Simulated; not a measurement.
## CF/CF (chair bilayer): band gap by G0W0 on PBEsol

Wanted: the fundamental gap of CF/CF (chair bilayer) with a many-body correction, and what it costs.

Program: an electronic-structure code. Level of theory: PBEsol, then G0W0 on it, plane waves, PAW. Results are calculated unless marked as measured.

### 1. Starting point

The cell holds 8 atoms: 4 C and 4 F. Its edges and angles: a = 2.610 Å, b = 2.610 Å, c = 45.600 Å, α = 90.0°, β = 90.0°, γ = 120.0°. Regions: layer 1 (CF), 4 atoms (2 C and 2 F); layer 2 (CF), 4 atoms (2 C and 2 F). Vacuum lies along c.

The start is a generated structure, not a measured one. The Coulomb interaction is cut off across the vacuum.

### 2. Relaxing the structure

A relaxation at this level of theory: leftover forces would pass straight into the levels.

This step: DFT, PBEsol-D3(BJ), plane waves, PAW; PAW set soft_1.

File input.yaml:

```yaml
crystal:
  lattice:
    - [2.61, 0.0, 0.0]
    - [-1.305, 2.2603263039, 0.0]
    - [0.0, 0.0, 45.6]
  atoms:
    - { symbol: C, position: [0.3333333333, 0.6666666667, 0.4401315789] }
    - { symbol: C, position: [0.6666666667, 0.3333333333, 0.4291666667] }
    - { symbol: F, position: [0.3333333333, 0.6666666667, 0.4703947368] }
    - { symbol: F, position: [0.6666666667, 0.3333333333, 0.3989035087] }
    - { symbol: C, position: [0.0, 0.0, 0.5708333333] }
    - { symbol: C, position: [0.6666666667, 0.3333333333, 0.5598684211] }
    - { symbol: F, position: [0.0, 0.0, 0.6010964913] }
    - { symbol: F, position: [0.6666666667, 0.3333333333, 0.5296052632] }
  periodic: [true, true, false]
kpoints:
  mp_grid: { grid: [9, 9, 1] }
hamiltonian:
  xc: pbesol
  dispersion: d3bj
  pseudopotentials: { kind: paw, paw: { folder: soft_1 }, xc_functional: pbe }
scf:
  occupations: { method: fermi_dirac, width: 0.02 }
relax:
  f_tol: 0.01
  max_steps: 100
  cell: {}
output:
  write_density: true
  write_potential: true
  elf: true
  volumetric_format: npy
```

On the command line:

```sh
> dft run input.yaml --threads 4 --pin off --max-ram 17510MiB --backend cpu --events-out ev --progress --plain --runs-dir out
```

Numbers of over 12 decimals in the logs are rounded to 6 here.

Log:

```text
Engine: dft, aarch64-unknown-linux-gnu
Pseudopotentials: kind: paw
Pseudopotential: C, paw, valence charge 4, recommended cutoff 420 eV (normal), soft_1/C.paw
Pseudopotential: F, paw, valence charge 7, recommended cutoff 420 eV (normal), soft_1/F.paw
Functional definition: PBEsol
  exchange = pbesol_x
  correlation = pbesol_c
Crystal: 8 atoms, lattice volume = 269.015 Å³
Basis set: ecut = 420 eV, 5391 PW (Γ), exchange–correlation on 36×36×640 points (8 copies of the dense FFT grid, shifted against one another)
Bands: 30, of which v1, the nominal top of the filled ones, is band 22 counted from 1 (21 counted from 0)
Symmetry: 6 space group operations
Space group: P3m1 (ITA 156), of the structure as read, at distance tolerance 6.5e-5 Å
k-points: 12 of 81 (time reversal used)
Non-local potential: C, projectors of the file, l = 0: 2, l = 1: 2, l = 2: 1
Non-local potential: F, projectors of the file, l = 0: 2, l = 1: 2, l = 2: 1
PAW form: soft (Blöchl's): semilocal exchange-correlation on the pseudo side does not see the compensation charge
PAW frozen core: C, regenerated for the run's functional, and the local potential with it (the file was generated under x = pbe(κ = 0.804, μ = 0.219515), c = pbe(β = 0.066725))
PAW frozen core: F, regenerated for the run's functional, and the local potential with it (the file was generated under x = pbe(κ = 0.804, μ = 0.219515), c = pbe(β = 0.066725))
PAW one-centre angular grid: C, 110 points (default); XC on 64 Gauss nodes
PAW one-centre angular grid: F, 110 points (default); XC on 64 Gauss nodes
Initial density: superposition of atomic densities (neutral atoms: chi_scale 0, normalization atom)
Initial wavefunctions: pseudopotential atomic-orbital guess
Functional: x = pbesol(κ = 0.804, μ = 0.123457), c = pbesol(β = 0.046)
SCF iter   1: F=—  HF=-4186.275125 eV  |F-HF|=—  |Δ(HF+E_count)|=         —  Δρ=6.16e-2  dr2=4.44e0  ethr=3.10e-3  ⟨swp⟩=11.6  Hψ=2498  notcnv=0
preconditioner: auto → Resta (q_TF=auto, 2.018 Å⁻¹)  ε∞=1.7  [insulator: Δε(μ)=3.477 eV  Ē_g=18.574 eV  σ=0.020 eV  W_gap=1.00  n_scr=28 (ndim 8)  ℏωp=15.0 eV  f_vac=0.738  D(μ)=0.00/eV (n_scr^D=0)  ε∞_Penn≈1.7  vacuum switching on, ρ_ref=2.5e-2 e/Å³]
SCF iter   2: F=—  HF=-4185.092944 eV  |F-HF|=—  |Δ(HF+E_count)|=    1.18e0  Δρ=2.92e-2  dr2=8.18e-1  ethr=3.10e-3  ⟨swp⟩=2.7  Hψ=818  notcnv=0  defer=38
SCF iter   3: F=—  HF=-4184.923792 eV  |F-HF|=—  |Δ(HF+E_count)|=   1.69e-1  Δρ=1.17e-2  dr2=2.21e-1  ethr=1.86e-3  ⟨swp⟩=3.6  Hψ=790  notcnv=0  defer=40
SCF iter   4: F=—  HF=-4184.878283 eV  |F-HF|=—  |Δ(HF+E_count)|=   4.55e-2  Δρ=1.46e-3  dr2=2.29e-3  ethr=5.02e-4  ⟨swp⟩=3.2  Hψ=797  notcnv=0  defer=40
SCF iter   5: F=—  HF=-4184.878221 eV  |F-HF|=—  |Δ(HF+E_count)|=   6.18e-5  Δρ=3.21e-4  dr2=1.77e-4  ethr=5.21e-6  ⟨swp⟩=3.8  Hψ=986  notcnv=0  defer=40
SCF iter   6: F=—  HF=-4184.878217 eV  |F-HF|=—  |Δ(HF+E_count)|=   4.55e-6  Δρ=1.83e-4  dr2=1.07e-4  ethr=4.02e-7  ⟨swp⟩=3.3  Hψ=726  notcnv=0  defer=40
SCF iter   7: F=—  HF=-4184.878201 eV  |F-HF|=—  |Δ(HF+E_count)|=   1.59e-5  Δρ=3.77e-5  dr2=1.50e-6  ethr=2.42e-7  ⟨swp⟩=2.7  Hψ=534  notcnv=0  defer=40
SCF iter   8: F=—  HF=-4184.878281 eV  |F-HF|=—  |Δ(HF+E_count)|=   8.03e-5  Δρ=1.14e-5  dr2=1.31e-7  ethr=3.41e-9  ⟨swp⟩=3.3  Hψ=791  notcnv=0  defer=40
SCF iter   9: F=-4184.878281 eV  HF=-4184.878281 eV  |F-HF|=2.95e-9  |Δ(HF+E_count)|=   9.25e-8  Δρ=3.24e-6  dr2=1.51e-8  ethr=2.27e-10  ⟨swp⟩=12.8  Hψ=3187  notcnv=0
SCF 1 converged in 9 iterations: F = -4184.878281 eV  dr2 = 1.51e-8
  greatest PAW one-centre occupation: 0.933 electrons in one spin orbital (limit 2), on the F atom at site 2 (counted from 0), in its partial waves of l = 0
relax step   1: F+E_penalty+E_count = -4184.87828108 eV  Δ(F+E_penalty+E_count) = +0.000e0 eV  max|allowed force component| = 7.385e-1 eV/Å  Δτ_max = 0.0000 Å  P = -6.776 N/m  Ω = 269.015 Å³  fix = [c, alpha, beta]  reactions: c -0.000 N/m  (9 SCF iters, dr2 threshold 1.00e-7 eV, accepted)
[... from here on, the SCF cycles and remarks between the steps are left out ...]
relax step   2: F+E_penalty+E_count = -4184.93335627 eV  Δ(F+E_penalty+E_count) = -5.508e-2 eV  max|allowed force component| = 2.572e-1 eV/Å  Δτ_max = 0.0316 Å  P = -3.026 N/m  Ω = 265.445 Å³  energy of the carried Pulay correction = +4.512e-3 eV  fix = [c, alpha, beta]  reactions: c -0.000 N/m  (6 SCF iters, dr2 threshold 8.00e-7 eV, accepted)
relax step   3: F+E_penalty+E_count = -4184.94661192 eV  Δ(F+E_penalty+E_count) = -1.326e-2 eV  max|allowed force component| = 1.768e-2 eV/Å  Δτ_max = 0.0253 Å  P = +0.578 N/m  Ω = 262.095 Å³  energy of the carried Pulay correction = +8.800e-3 eV  fix = [c, alpha, beta]  reactions: c +0.000 N/m  (7 SCF iters, dr2 threshold 8.00e-7 eV, accepted)
relax step   4: F+E_penalty+E_count = -4184.94614102 eV  Δ(F+E_penalty+E_count) = +4.709e-4 eV  max|allowed force component| = 1.322e-2 eV/Å  Δτ_max = 0.0052 Å  P = -0.016 N/m  Ω = 262.665 Å³  energy of the carried Pulay correction = +8.066e-3 eV  fix = [c, alpha, beta]  reactions: c -0.000 N/m  (6 SCF iters, dr2 threshold 2.26e-7 eV, accepted)
relax step   5: F+E_penalty+E_count = -4184.94618553 eV  Δ(F+E_penalty+E_count) = -4.451e-5 eV  max|allowed force component| = 3.607e-3 eV/Å  Δτ_max = 0.0023 Å  P = -0.001 N/m  Ω = 262.644 Å³  energy of the carried Pulay correction = +8.093e-3 eV  fix = [c, alpha, beta]  reactions: c -0.000 N/m  (6 SCF iters, dr2 threshold 1.09e-8 eV, accepted)
relax step   6: F+E_penalty+E_count = -4184.93952514 eV  Δ(F+E_penalty+E_count) = +6.660e-3 eV  max|allowed force component| = 3.265e-3 eV/Å  Δτ_max = 0.0000 Å  P = -0.306 N/m  Ω = 262.644 Å³  fix = [c, alpha, beta]  reactions: c -0.000 N/m  stress off target by 3.06e-1 N/m on what of the cell is left free  SCF on the basis re-selected at this cell (its energy is not comparable with the rows above)  (7 SCF iters)
relax step   7: F+E_penalty+E_count = -4184.93995125 eV  Δ(F+E_penalty+E_count) = -4.261e-4 eV  max|allowed force component| = 1.102e-2 eV/Å  Δτ_max = 0.0042 Å  P = +0.007 N/m  Ω = 262.353 Å³  energy of the carried Pulay correction = +3.646e-4 eV  fix = [c, alpha, beta]  reactions: c +0.000 N/m  (6 SCF iters, dr2 threshold 6.34e-8 eV, accepted)
relax step   8: F+E_penalty+E_count = -4184.93994851 eV  Δ(F+E_penalty+E_count) = +2.745e-6 eV  max|allowed force component| = 1.480e-4 eV/Å  Δτ_max = 0.0007 Å  P = +0.000 N/m  Ω = 262.358 Å³  energy of the carried Pulay correction = +3.586e-4 eV  fix = [c, alpha, beta]  reactions: c +0.000 N/m  (5 SCF iters, dr2 threshold 7.59e-9 eV, accepted)
relax step   9: F+E_penalty+E_count = -4184.93963318 eV  Δ(F+E_penalty+E_count) = +3.153e-4 eV  max|allowed force component| = 1.328e-4 eV/Å  Δτ_max = 0.0000 Å  P = -0.006 N/m  Ω = 262.358 Å³  fix = [c, alpha, beta]  reactions: c -0.000 N/m  stress off target by 5.75e-3 N/m on what of the cell is left free  SCF on the basis re-selected at this cell (its energy is not comparable with the rows above)  (5 SCF iters)
basis re-selected at this cell: Δ(F+E_penalty+E_count) = +3.153e-4 eV, ΔP = -0.006 N/m vs the last step (what re-selecting the basis moved, of the pressure what is left beyond the Pulay correction that the steps carried, after the strain that the cell walked since its last selection, with what the two solves' SCF thresholds leave and, on support functions, any second-order correction that the steps lacked; it is no m [...]
WARN: The output density's exchange-correlation potential varies sharply where the density is thin. Do not read a vacuum level from v_tot or v_xc, or from such a field of the output density. On a cell that repeats whose density bears no net charge and no dipole along the vacuum's axis use v_es (v_loc + v_h of the components); under efield.dipole_correction with no amplitude use v_es + v_field, which holds any externa [...]
SCF converged after 5 iterations
Free energy (F): -4184.939633 eV
Harris-Foulkes:  -4184.939633 eV  (|F-HF|=2.18e-10)
Internal energy: -4184.939633 eV  (E = F + TS)
E sigma→0 (E₀):  -4184.939633 eV
Fermi energy:    -6.080576 eV
--- Per-component energies (eV) ---
  E_band       = -766.015219
  E_kinetic    = 1138.645317
  E_local      = -236645.191807  (includes V_loc(G=0)·N_el)
  E_nonlocal   = 441.848136
  E_hartree    = 117618.978771
  E_xc         = -487.863642
  E_vxc        = -619.635307  (∫ρ·V_xc dr)
  E_paw        = -1174.958391  (= ΣΔE_a)
  E_vpaw       = -319.642572  (= ΣTr[D̂ρ^β])
  E_aug_tail   = 0.002750  (compensation charges beyond the density's cutoff)
  E_ewald      = 114923.731704
  E_disp       = -0.386644  (pairwise vdW)
  E_core_change = 0.254173  (= ΣΔE_core)
  E_smearing   = -0.000000  (= −TS)
  E_closure    = 0.000000  (closes the sum)
  Σ components = -4184.939633   (vs F -4184.939633, Δ=0.00e0)
--- Forces (eV/Å), atoms counted from 1 ---
  atom   1  C      0.00000000     0.00000000     0.00003064
  atom   2  C      0.00000000    -0.00000000     0.00000718
  atom   3  F      0.00000000    -0.00000000    -0.00002485
  atom   4  F     -0.00000000     0.00000000     0.00006751
  atom   5  C      0.00000000    -0.00000000     0.00001162
  atom   6  C      0.00000000     0.00000000     0.00007726
  atom   7  F     -0.00000000     0.00000000    -0.00013267
  atom   8  F      0.00000000    -0.00000000    -0.00003529
  max |Σ_I F_I| component: 1.39e-6 eV/Å
--- 2D stress c σ (N/m, compression-positive) ---
       -0.005746      -0.000000      -0.000000
       -0.000000      -0.005746       0.000000
       -0.000000       0.000000      -0.000000
  P = ½ c Tr σ = -0.0057 N/m
--- Band table (eV; the first three rows and the last of 12) ---
  k-point 0: bands = [... 18 lower, -7.5772, -7.5772, -7.5696, -7.5696, -4.6159, -4.3304, -0.1663, -0.1572, ... 4 higher]
  k-point 1: bands = [... 18 lower, -8.3585, -8.3509, -7.8683, -7.8576, -3.9999, -3.7224, -0.0807 (-0.0808°), -0.0513 (-0.0514°), ... 4 higher]
  k-point 2: bands = [... 18 lower, -9.7981, -9.7661, -8.4017, -8.3840, -3.0751, -2.8990, 0.1567 (0.1567°), 0.2926 (0.2927°), ... 4 higher]
  k-point 11: bands = [... 18 lower, -11.3862, -11.3441, -10.7232, -10.7220, 1.3839, 1.4111, 1.4153, 1.4447, ... 4 higher]
  ° read free of the cell's end (the report's vacuum.weakly_bound_levels)
--- Relaxed structure (7 steps of the walk, 7 accepted, 2 SCFs on fresh bases) ---
  F+E_penalty+E_count = -4184.93963318 eV   max|allowed force component| = 1.328e-4 eV/Å   (the final SCF, on the basis selected at the relaxed cell)
  cell:  # Å, volume = 262.3576 Å³
    - [2.577503, 0.0, 0]
    - [-1.288751, 2.232183, 0]
    - [0, 0, 45.6]
  atoms:
    - { symbol: C, position: [0.333333, 0.666667, 0.441096] }
    - { symbol: C, position: [0.666667, 0.333333, 0.430279] }
    - { symbol: F, position: [0.333333, 0.666667, 0.470991] }
    - { symbol: F, position: [0.666667, 0.333333, 0.400378] }
    - { symbol: C, position: [-2.5621499303471103e-17, -1.8503717076008903e-17, 0.569721] }
    - { symbol: C, position: [0.666667, 0.333333, 0.558904] }
    - { symbol: F, position: [-2.643119887502212e-17, -1.8503717076008893e-17, 0.599622] }
    - { symbol: F, position: [0.666667, 0.333333, 0.529009] }
```

Elapsed: 18 s, on 4 threads of Arm Neoverse V2, shared host; peak memory 0.56 GiB.

Relaxation path:

```
step  energy less that of the first step (eV)  largest force component (eV/Å)  volume (Å³)
   1                                   0.0000                          0.7385       269.01
   2                                  -0.0551                          0.2572       265.44
   3                                  -0.0683                          0.0177       262.09
   4                                  -0.0679                          0.0132       262.67
   5                                  -0.0679                          0.0036       262.64
  6*                                  -0.0612                          0.0033       262.64
   7                                  -0.0617                          0.0110       262.35
   8                                  -0.0617                          0.0001       262.36
  9*                                  -0.0614                          0.0001       262.36
```

Relaxation steps marked * repeat the geometry before them on a plane-wave basis chosen anew for their cell, so energy and pressure can jump there.

The run keeps the 6 symmetry operations that it works with, so distortions that break them were not tested.

```
cell as run  before  after  change
      a (Å)   2.610  2.578  -1.2 %
      b (Å)   2.610  2.578  -1.2 %
```

The atoms that moved most (Å, along periodic axes as changes of fractional coordinates times the final cell, across vacuum about the mean position):

```
atom     dx     dy      dz  length
  F7  0.000  0.000  -0.067   0.067
  F4  0.000  0.000   0.067   0.067
  C5  0.000  0.000  -0.051   0.051
  C2  0.000  0.000   0.051   0.051
  C6  0.000  0.000  -0.044   0.044
  C1  0.000  0.000   0.044   0.044
  F3  0.000  0.000   0.027   0.027
  F8  0.000  0.000  -0.027   0.027
```

### 3. The PBEsol band structure

Levels along a band path, at the cheap level, show where the edges lie and whether the meshes to come will hold them.

This step: DFT, PBEsol, plane waves, PAW; PAW set soft_1.

The cell differs from the one that the last finished run ended in (c 45.600 → 41.400 Å).

File input.yaml:

```yaml
crystal:
  lattice:
    - [2.5775026077, 0.0, 0.0]
    - [-1.2887513039, 2.2321827366, 0.0]
    - [0.0, 0.0, 41.4]
  atoms:
    - { symbol: C, position: [0.3333333333, 0.6666666667, 0.4351202145] }
    - { symbol: C, position: [0.6666666667, 0.3333333333, 0.4232060469] }
    - { symbol: F, position: [0.3333333333, 0.6666666667, 0.4680480167] }
    - { symbol: F, position: [0.6666666667, 0.3333333333, 0.3902709276] }
    - { symbol: C, position: [0.0, 0.0, 0.5767939235] }
    - { symbol: C, position: [0.6666666667, 0.3333333333, 0.5648797489] }
    - { symbol: F, position: [0.0, 0.0, 0.6097290724] }
    - { symbol: F, position: [0.6666666667, 0.3333333333, 0.5319521638] }
  periodic: [true, true, false]
kpoints:
  mp_grid: { grid: [9, 9, 1] }
  band_path:
    path:
      - [0, 0, 0]
      - [0.5, 0, 0]
      - [0.3333333333333, 0.3333333333333, 0]
      - [0, 0, 0]
    npoints: 10
hamiltonian:
  xc: pbesol
  pseudopotentials: { kind: paw, paw: { folder: soft_1 }, xc_functional: pbe }
scf:
  occupations: { method: fermi_dirac, width: 0.02 }
  n_extra_bands: 6
output:
  eigenvalues: true
  forces: true
  stress: true
  write_density: true
  write_potential: true
  elf: true
  volumetric_format: npy
```

Log:

```text
[...]
Crystal: 8 atoms, lattice volume = 238.193 Å³
Basis set: ecut = 420 eV, 4765 PW (Γ), exchange–correlation on 36×36×576 points (8 copies of the dense FFT grid, shifted against one another)
Bands: 28, of which v1, the nominal top of the filled ones, is band 22 counted from 1 (21 counted from 0)
Symmetry: 6 space group operations
[...]
k-points: 12 of 81 (time reversal used)
[...]
SCF iter   1: F=—  HF=-4186.014854 eV  |F-HF|=—  |Δ(HF+E_count)|=         —  Δρ=6.62e-2  dr2=4.53e0  ethr=3.10e-3  ⟨swp⟩=11.9  Hψ=2482  notcnv=0
[...]
SCF iter   9: F=-4184.552911 eV  HF=-4184.552911 eV  |F-HF|=1.19e-8  |Δ(HF+E_count)|=   3.69e-8  Δρ=3.34e-6  dr2=1.89e-8  ethr=2.27e-10  ⟨swp⟩=26.8  Hψ=3918  notcnv=0
SCF 1 converged in 9 iterations: F = -4184.552911 eV  dr2 = 1.89e-8
[...]
NSCF: frozen V_eff on 31 k-points
[...]
SCF converged after 9 iterations
Free energy (F): -4184.552911 eV
[...]
Internal energy: -4184.552911 eV  (E = F + TS)
E sigma→0 (E₀):  -4184.552911 eV
Fermi energy:    -6.080548 eV
[...]
--- Forces (eV/Å), atoms counted from 1 ---
  atom   1  C     -0.00000000    -0.00000000    -0.00945281
  atom   2  C      0.00000000     0.00000000    -0.01068524
  atom   3  F      0.00000000     0.00000000    -0.00383768
  atom   4  F     -0.00000000    -0.00000000    -0.01148486
  atom   5  C      0.00000000     0.00000000     0.01059542
  atom   6  C     -0.00000000    -0.00000000     0.00967471
  atom   7  F      0.00000000    -0.00000000     0.01140578
  atom   8  F      0.00000000     0.00000000     0.00380787
  max |Σ_I F_I| component: 2.32e-5 eV/Å
--- 2D stress c σ (N/m, compression-positive) ---
        1.091157      -0.000000       0.000000
       -0.000000       1.091157       0.000000
        0.000000       0.000000       0.000000
  P = ½ c Tr σ = 1.0912 N/m
--- Band table (eV; the first three rows and the last of 12) ---
  k-point 0: bands = [... 18 lower, -7.5772, -7.5772, -7.5695, -7.5695, -4.6158, -4.3304, -0.1573, -0.1476, ... 2 higher]
  k-point 1: bands = [... 18 lower, -8.3585, -8.3509, -7.8683, -7.8575, -3.9999, -3.7224, -0.0805 (-0.0807°), -0.0510 (-0.0514°), ... 2 higher]
  k-point 2: bands = [... 18 lower, -9.7981, -9.7661, -8.4017, -8.3840, -3.0751, -2.8991, 0.1567 (0.1567°), 0.2926 (0.2926°), ... 2 higher]
  k-point 11: bands = [... 18 lower, -11.3861, -11.3441, -10.7233, -10.7220, 1.3838, 1.4110, 1.4153, 1.4447, ... 2 higher]
  ° read free of the cell's end (the report's vacuum.weakly_bound_levels)
```

Wall time 4.6 s (4 threads); peak memory 0.54 GiB.

Numbers from this step:

| Quantity | Value |
| --- | --- |
| filled bands | 22 |
| gap | 2.954 eV |
| valence top at | Γ |
| conduction bottom at | Γ |
| least direct gap | 2.954 eV |
| cell height | 41.4 Å |
| thickness between outer atoms | 9.086 Å |
| ionisation potential (top face) | 7.569 eV |
| electron affinity (top face) | 4.615 eV |

The gap is direct, at Γ.

The electronic bands at the labelled points (eV, zero at the top of the highest nominally filled band):

```
  point  band 19  band 20  band 21  band 22  band 23  band 24  band 25  band 26
      Γ    -0.01    -0.01     0.00     0.00     2.95     3.24     7.41     7.42
halfway    -2.58    -2.54    -0.95    -0.94     4.67     4.81     7.83     7.98
      M    -3.73    -3.70    -1.51    -1.48     5.33     5.35     8.82     8.88
halfway    -3.87    -3.84    -2.30    -2.28     7.31     7.36     9.10     9.17
      K    -3.82    -3.77    -3.15    -3.15     8.95     8.98     8.98     9.01
halfway    -2.60    -2.57    -1.60    -1.59     5.53     5.69     8.84     8.90
      Γ    -0.01    -0.01     0.00     0.00     2.95     3.24     7.41     7.42
```

ELF in the ca plane at fractional y = 0.333, with atoms of C and F within 0.2 Å of it. It is the smooth field of the valence electrons, not physical close to the nuclei.

Ten even steps from '0' (0.00) to '9' (0.82), each cell a mean:
```
00000000000000000279984699511320006998469961
00000000000000000389887446400000017988844651
00000000000000000489678214400000027977930441
00000000000000000379986568500110017998756751
00000000000000000269973699513441005897359961
00000000000000000013321488426873001332147852
00000000000000000000000367437984000000036743
00000000000000000024531588425873001453148852
```
Columns run along c (16.0 Å, from fractional 0.21 to 0.60 of the cell), rows up along a (2.6 Å). Atoms in or near the plane, at fractional coordinates: C at (0.42, 0.67), F at (0.39, 0.67), C at (0.56, 0.67), F at (0.53, 0.67).

Valence density in the ca plane at fractional y = 0.333, with atoms of C and F within 0.2 Å of it. It is the smooth field of the valence electrons, not physical close to the nuclei.

Ten steps, logarithmic in the rise over the least value, from '0' (0 e/Å³) to '9' (12 e/Å³), each cell a mean:
```
00000000000000000025654454321210002565445532
00000000000000000147975555311100013798555531
00000000000000000148986555310000014898655531
00000000000000000137875555311110003687555531
00000000000000000024543454322220002454345432
00000000000000000001222344323431000122124432
00000000000000000001111234334431000111123433
00000000000000000012222344323321001222234432
```
Columns run along c (16.0 Å, from fractional 0.21 to 0.60 of the cell), rows up along a (2.6 Å). Atoms in or near the plane, at fractional coordinates: C at (0.42, 0.67), F at (0.39, 0.67), C at (0.56, 0.67), F at (0.53, 0.67).

(Part 1 of 2 ends here.)

[Paths, hosts, dates, memory and timing lines, banners, echoed tables and standing remarks are left out of the program output.]

[Logs are printed without paths, hosts, clocks, repeated set-up lines and the standing remarks that a program may print on its own settings, such as how far it seeks lower states.]

[Runs of the session that timed out or met a known fault of the program may be left out.]

[Cells called generated may have been cut or substituted from an entry of the Crystallography Open Database or the Materials Project.]

[Hosts, paths, dates, database ids (printed as entryN), source tags and the programs' standing remarks are cut or masked in the printed files.]
